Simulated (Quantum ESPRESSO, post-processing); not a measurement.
# Thickness dependence of 2H-MoSe2, part 2 of 2

Aim: screening, gap and ionisation potential of 2H-MoSe2 against the number of layers.

Quantum ESPRESSO 7.5; plane-wave DFT, PBE, GBRV ultrasoft pseudopotentials.

So far. Step 8 (Bands along a path, 1 layer: no field): Along this path the valence top lies at K and the conduction bottom at K. Step 12 (Bands along a path, 1 layer: spin-orbit coupling): Along this path the valence top lies at K and the conduction bottom at K.

## 13. Relaxing cell and ions, 2 layers

Level of this step: plane-wave DFT, PBE-D3(BJ), GBRV ultrasoft pseudopotentials (Quantum ESPRESSO 7.5).

System of this step: 2H-MoSe2, 2 layers, AA' stacking. The cell holds 6 atoms: 4 Se and 2 Mo. Its edges and angles: a = 3.320 Å, b = 3.320 Å, c = 27.362 Å, α = 90.0°, β = 90.0°, γ = 120.0°. It derives from MoSe2. Vacuum lies along c.

File n2.relax.in:

```
&control
  prefix = 'n2.relax'
  outdir = './out'
  pseudo_dir = './pseudo'
  nstep = 50
  forc_conv_thr = 0.0004
  calculation = 'vc-relax'
  etot_conv_thr = 1e-06
/
&system
  ibrav = 0
  nat = 6
  ntyp = 2
  ecutwfc = 50
  ecutrho = 250
  vdw_corr = 'grimme-d3'
  dftd3_version = 4
  occupations = 'smearing'
  smearing = 'fd'
  degauss = 0.004
/
&electrons
  conv_thr = 1e-09
  mixing_beta = 0.4
  electron_maxstep = 120
  mixing_mode = 'plain'
/
&ions
/
&cell
  cell_dofree = '2Dxy'
  press_conv_thr = 0.3
/
ATOMIC_SPECIES
  Se  78.9710  se_pbe_v1.uspp.F.UPF
  Mo  95.9500  mo_pbe_v1.uspp.F.UPF
CELL_PARAMETERS angstrom
  3.32000000000000 0.00000000000000 0.00000000000000
  -1.66000000000000 2.87520434056434 0.00000000000000
  0.00000000000000 0.00000000000000 27.36212734710064
ATOMIC_POSITIONS crystal
  Se  0.333333333333 0.666666666667 0.310648360494
  Mo  0.000000000000 0.000000000000 0.375173015846
  Se  0.333333333333 0.666666666667 0.439697671198
  Se  0.000000000000 0.000000000000 0.560302328802
  Mo  0.333333333333 0.666666666667 0.624826984154
  Se  0.000000000000 0.000000000000 0.689351639506
K_POINTS automatic
  12 12 1 0 0 0
```

The run is started by

```
$ OMP_NUM_THREADS=1 mpirun -n 4 pw.x -nk 4 -in n2.relax.in > n2.relax.out
```

The job ended after 15 min (4 MPI ranks of Arm Neoverse V2, shared host; peak memory 1.1 GiB; 61 min of CPU time).

Relaxation path:

| step | energy less that of the first step (eV) | largest force (eV/Å) | volume (Å³) |
| --- | --- | --- | --- |
| 1 | 0.0000 | 1.4875 | 261.19 |
| 2 | -0.1925 | 1.0216 | 258.38 |
| 3 | -0.3117 | 0.4571 | 255.46 |
| 4 | -0.3345 | 0.0526 | 253.57 |
| 5 | -0.3350 | 0.0527 | 253.88 |
| 6 | -0.3356 | 0.0702 | 254.29 |
| 7 | -0.3363 | 0.0708 | 254.75 |
| 8 | -0.3370 | 0.0570 | 255.27 |
| 9 | -0.3378 | 0.0412 | 255.82 |
| 10 | -0.3384 | 0.0684 | 256.17 |
| 11 | -0.3393 | 0.0917 | 256.39 |
| 12 | -0.3409 | 0.1169 | 256.59 |
| 13 | -0.3434 | 0.1422 | 256.77 |
| 14 | -0.3474 | 0.1634 | 256.87 |
| 15 | -0.3530 | 0.1732 | 256.87 |
| 16 | -0.3573 | 0.1543 | 256.68 |
| 17 | -0.3594 | 0.1128 | 256.16 |
| 18 | -0.3614 | 0.0104 | 255.10 |
| 19 | -0.3614 | 0.0033 | 255.18 |
| 20 | -0.3614 | 0.0000 | 255.22 |
| 21 | -0.3606 | 0.0025 | 255.22 |

| cell as run | before | after | change |
| --- | --- | --- | --- |
| a (Å) | 3.320 | 3.282 | -1.1 % |
| b (Å) | 3.320 | 3.282 | -1.1 % |

The atoms that moved most (Å, along periodic axes as changes of fractional coordinates times the final cell, across vacuum about the mean position):

| atom | dx | dy | dz | length |
| --- | --- | --- | --- | --- |
| Se6 | 0.000 | 0.000 | -0.291 | 0.291 |
| Se1 | 0.000 | 0.000 | 0.291 | 0.291 |
| Mo2 | 0.000 | 0.000 | 0.200 | 0.200 |
| Mo5 | 0.000 | 0.000 | -0.200 | 0.200 |
| Se4 | 0.000 | 0.000 | -0.108 | 0.108 |
| Se3 | 0.000 | 0.000 | 0.108 | 0.108 |

The relaxed structure:

```xyz
6
Lattice="3.2819 0.0000 0.0000 -1.6409 2.8422 0.0000 0.0000 0.0000 27.3621" Properties=species:S:1:pos:R:3
Se    0.0000    1.8948    8.7911
Mo    0.0000    0.0000   10.4651
Se    0.0000    1.8948   12.1392
Se    0.0000    0.0000   15.2229
Mo    0.0000    1.8948   16.8970
Se    0.0000    0.0000   18.5710
```

 The last row is no step: it is a fresh SCF in the final cell with a new plane-wave basis, +1 meV from the row before.

This step gave:

```
free energy  : -6170.9671 eV
Fermi energy : 2.825 eV
```

## 14. Self-consistent run, 2 layers: no field

Level of this step: plane-wave DFT, PBE, GBRV ultrasoft pseudopotentials (Quantum ESPRESSO 7.5).

File n2.f0.in:

```
&control
  prefix = 'n2.f0'
  outdir = './out'
  pseudo_dir = './pseudo'
  calculation = 'scf'
  tprnfor = .true.
  tefield = .true.
  dipfield = .true.
/
&system
  ibrav = 0
  nat = 6
  ntyp = 2
  ecutwfc = 40
  ecutrho = 200
  occupations = 'smearing'
  smearing = 'fd'
  degauss = 0.004
  edir = 3
  emaxpos = 0.97
  eopreg = 0.04
  eamp = 0.0
  nbnd = 30
/
&electrons
  conv_thr = 1e-09
  mixing_beta = 0.4
  electron_maxstep = 120
  mixing_mode = 'plain'
/
ATOMIC_SPECIES
  Se  78.9710  se_pbe_v1.uspp.F.UPF
  Mo  95.9500  mo_pbe_v1.uspp.F.UPF
CELL_PARAMETERS angstrom
  3.28186185400000 0.00000000000000 0.00000000000000
  -1.64093092700000 2.84217573700000 0.00000000000000
  0.00000000000000 0.00000000000000 27.36212734700000
ATOMIC_POSITIONS crystal
  Se  0.333333333300 0.666666666700 0.321287915400
  Mo  0.000000000000 0.000000000000 0.382465985500
  Se  0.333333333300 0.666666666700 0.443649983700
  Se  0.000000000000 0.000000000000 0.556350016300
  Mo  0.333333333300 0.666666666700 0.617534014500
  Se  0.000000000000 0.000000000000 0.678712084600
K_POINTS automatic
  12 12 1 0 0 0
```

The run is started by

```
$ OMP_NUM_THREADS=1 mpirun -n 4 pw.x -nk 4 -in n2.f0.in > n2.f0.out
```

It took 2.3 min on 4 MPI ranks; peak memory 0.82 GiB.

This step gave:

* free energy: -6168.6011 eV
* Fermi energy: 2.826 eV
* dipole along the normal: -4.16e-5 e·Å
* valence top, on the run's zero: 2.287 eV
* conduction bottom, on the run's zero: 3.451 eV
* gap by band count: 1.165 eV

## 15. Potential by pp.x, 2 layers

File n2.f0.pot.in:

```
&inputpp
  prefix = 'n2.f0'
  outdir = './out'
  filplot = 'n2.f0.pot.dat'
  plot_num = 11
/
```

The run is started by

```
$ OMP_NUM_THREADS=1 mpirun -n 4 pp.x -in n2.f0.pot.in > n2.f0.pot.out
```

The job ended after 0.92 s (4 MPI ranks; peak memory 0.11 GiB; 3.4 s of CPU time).

Read from the output:

- slope of the potential above: 4.70e-5 eV/Å
- upper vacuum line continued to the top atoms, over the valence top: 5.080 eV
- slope of the potential below: -3.42e-5 eV/Å
- lower vacuum line continued to the bottom atoms, over the valence top: 5.080 eV
- vacuum level at the upper face over the valence top of the mesh: 5.081 eV
- vacuum level at the lower face over the valence top of the mesh: 5.080 eV

## 16. SCF with pw.x, 2 layers: field 0.1 V/Å

n2.f1.in, as its differences from the input of step 14:

```diff
@@ -1,3 +1,3 @@
 &control
-  prefix = 'n2.f0'
+  prefix = 'n2.f1'
   outdir = './out'
@@ -21,3 +21,3 @@
   eopreg = 0.04
-  eamp = 0.0
+  eamp = 0.00194469
   nbnd = 30
@@ -29,2 +29,3 @@
   mixing_mode = 'plain'
+  startingpot = 'file'
 /
```

The run is started by

```
$ cp -r out/n2.f0.save out/n2.f1.save
$ OMP_NUM_THREADS=1 mpirun -n 4 pw.x -nk 4 -in n2.f1.in > n2.f1.out
```

Wall time 2.3 min (4 MPI ranks); peak memory 0.67 GiB; 9.2 min of CPU time.

This step gave:

* free energy: -6168.6041 eV
* Fermi energy: 2.841 eV
* dipole along the normal: 0.05813 e·Å
* valence top, on the run's zero: 2.304 eV
* conduction bottom, on the run's zero: 3.464 eV
* gap by band count: 1.160 eV

## 17. Potential by pp.x, 2 layers

File n2.f1.pot.in:

```
&inputpp
  prefix = 'n2.f1'
  outdir = './out'
  filplot = 'n2.f1.pot.dat'
  plot_num = 11
/
```

The run is started by

```
$ OMP_NUM_THREADS=1 mpirun -n 4 pp.x -in n2.f1.pot.in > n2.f1.pot.out
```

Elapsed: 0.92 s, on 4 MPI ranks; peak memory 0.11 GiB; 3.4 s of CPU time.

This step gave:

* slope of the potential above: 0.1000 eV/Å
* upper vacuum line continued to the top atoms, over the valence top: 5.004 eV
* slope of the potential below: 0.09996 eV/Å
* lower vacuum line continued to the bottom atoms, over the valence top: 5.154 eV

The slope in the vacuum is 0.100 eV/Å for an applied 0.10 V/Å, as it should be.

## 18. Band structure, 2 layers: no field

n2.f0.bands.in, as its differences from the input of step 16:

```diff
@@ -1,7 +1,6 @@
 &control
-  prefix = 'n2.f1'
+  prefix = 'n2.f0.bands'
   outdir = './out'
   pseudo_dir = './pseudo'
-  calculation = 'scf'
-  tprnfor = .true.
+  calculation = 'bands'
   tefield = .true.
@@ -21,3 +20,3 @@
   eopreg = 0.04
-  eamp = 0.00194469
+  eamp = 0.0
   nbnd = 30
@@ -25,7 +24,6 @@
 &electrons
-  conv_thr = 1e-09
+  conv_thr = 1e-07
   mixing_beta = 0.4
   electron_maxstep = 120
-  mixing_mode = 'plain'
-  startingpot = 'file'
+  mixing_mode = 'local-TF'
 /
@@ -45,3 +43,7 @@
   Se  0.000000000000 0.000000000000 0.678712084600
-K_POINTS automatic
-  12 12 1 0 0 0
+K_POINTS crystal_b
+4
+  0.0000000000 0.0000000000 0.0000000000 12
+  0.5000000000 0.0000000000 0.0000000000 12
+  0.3333333333 0.3333333333 0.0000000000 12
+  0.0000000000 0.0000000000 0.0000000000 1
```

The run is started by

```
$ cp -r out/n2.f0.save out/n2.f0.bands.save
$ cp out/n2.f0.xml out/n2.f0.bands.xml
$ OMP_NUM_THREADS=1 mpirun -n 4 pw.x -nk 4 -in n2.f0.bands.in > n2.f0.bands.out
```

Elapsed: 58 s, on 4 MPI ranks; peak memory 0.41 GiB.

Numbers from this step:

| Quantity | Value |
| --- | --- |
| dipole along the normal | -4.16e-5 e·Å |
| valence top, on the run's zero | 2.286 eV |
| conduction bottom, on the run's zero | 3.443 eV |
| gap by band count | 1.157 eV |

Band numbers count within the set of bands kept for display. The electronic bands at the labelled points (eV, zero at the highest filled level of the SCF mesh; v1 is the highest filled band, c1 the lowest empty one):

| point | v4 | v3 | v2 | v1 | c1 | c2 | c3 | c4 |
| --- | --- | --- | --- | --- | --- | --- | --- | --- |
| Γ | -1.31 | -1.31 | -0.72 | 0.00 | 2.67 | 2.67 | 2.72 | 2.72 |
| halfway | -1.54 | -1.42 | -1.08 | -1.00 | 1.46 | 1.83 | 2.00 | 2.14 |
| M | -0.98 | -0.94 | -0.90 | -0.76 | 1.75 | 1.77 | 2.07 | 2.25 |
| halfway | -2.30 | -2.04 | -0.52 | -0.41 | 1.65 | 1.73 | 2.35 | 2.47 |
| K | -2.35 | -2.35 | -0.28 | -0.16 | 1.35 | 1.35 | 2.03 | 2.58 |
| halfway | -1.28 | -1.22 | -0.96 | -0.93 | 1.16 | 1.60 | 1.97 | 2.02 |
| Γ | -1.31 | -1.31 | -0.72 | 0.00 | 2.67 | 2.67 | 2.72 | 2.72 |

Along this path the valence top lies at Γ and the conduction bottom between K and Γ.

## 19. Polarisability from the dipole between 0 and 0.1 V/A, 2 layers

Numbers from this step:

- polarisability a cell: 8.377 Å³
- sheet polarisability 4πα/A: 11.29 Å

The change of the potential energy, second field less first by z:

z (Å), change of the potential energy, second field less first (eV) and a bar from the least value:
```
        0     -0.401 #######
        1     -0.703 
        2     -0.603 ##
        3     -0.503 ####
        4     -0.403 #######
        5     -0.303 #########
        6     -0.204 ###########
        7     -0.113 #############
        8     -0.056 ##############
        9     -0.042 ##############
       10     -0.041 ##############
       11     -0.036 ###############
       12     -0.034 ###############
       13     -0.022 ###############
       14      0.012 ################
       15      0.032 ################
       16      0.035 ################
       17      0.038 ################
       18      0.042 ################
       19      0.049 ################
       20      0.087 #################
       21      0.171 ###################
       22      0.269 #####################
       23      0.369 #######################
       24      0.469 ##########################
       25      0.569 ############################
       26      0.669 ##############################
       27      0.095 #################
```

## 20. The series side by side

All levels:

| level | sheet polarisability (Å) | gap without a field (eV) | vacuum over the valence top of the mesh (eV) | CPU time (s) |
| --- | --- | --- | --- | --- |
| 1 layer | 5.588 | 1.55 | 5.286 | 233.1 |
| 2 layers | 11.29 | 1.157 | 5.081 | 1092 |

## 21. Worked from the printed numbers

From 1 to 2 layers, over the growth of the distance between the outermost mean planes: (11.286 − 5.588) Å / 6.432 Å = 0.886 = 1 − 1/ε, so ε = 8.8.

## 22. Summary of results

| Item | Value |
| --- | --- |
| 4πα/A of 1 layer | 5.59 Å |
| gap along the path, 1 layer | 1.55 eV |
| Kohn-Sham ionisation potential, 1 layer | 5.29 eV |
| 4πα/A of 2 layers | 11.29 Å |
| gap along the path, 2 layers | 1.16 eV |
| Kohn-Sham ionisation potential, 2 layers | 5.08 eV |

The sheet polarisability 4πα/A grows as 5.59 and 11.29 Å for 1 and 2 layers (PBE, GBRV ultrasoft). The last layer adds 6.43 Å between the outermost mean planes and 5.70 Å of 4πα/A; 1 − 1/ε = 0.886 gives ε = 8.8 along the normal for the stacked crystal at this spacing. The gap runs 1.55 and 1.16 eV. Relaxed under PBE-D3(BJ), the lattice constant goes from 3.284 to 3.282 Å. For one layer the induced dipoles at +0.1 and −0.1 V/Å differ in size by 0.1 %, which is SCF noise. With spin-orbit coupling (other, fully relativistic files) the single layer's gap along the path is 1.44 eV against 1.55 eV. The nearest atoms of neighbouring layers lie 3.62 Å apart. With 1 − 1/ε so near one, ε is touchy: 0.1 Å more spacing would give ε = 7.8. On the path the edges lie as follows: K to K for 1 and Γ to between K and Γ for 2 (valence top to conduction bottom, by number of layers). One stacking was chosen. The ions are clamped in the field. Semilocal gaps are too small and shrink less with thickness than quasiparticle gaps, which also feel the screening by neighbours.

[Logs are printed without paths, hosts, clocks, repeated set-up lines and the standing remarks that a program may print on its own settings, such as how far it seeks lower states.]

[Hosts, paths, dates, database ids (printed as entryN), source tags and the programs' standing remarks are cut or masked in the printed files.]

[Maps of the electrostatic potential energy from the unnamed code leave out the sawtooth potential of an applied field or a dipole correction, so their vacuum need not be flat; planar profiles and work functions include it.]
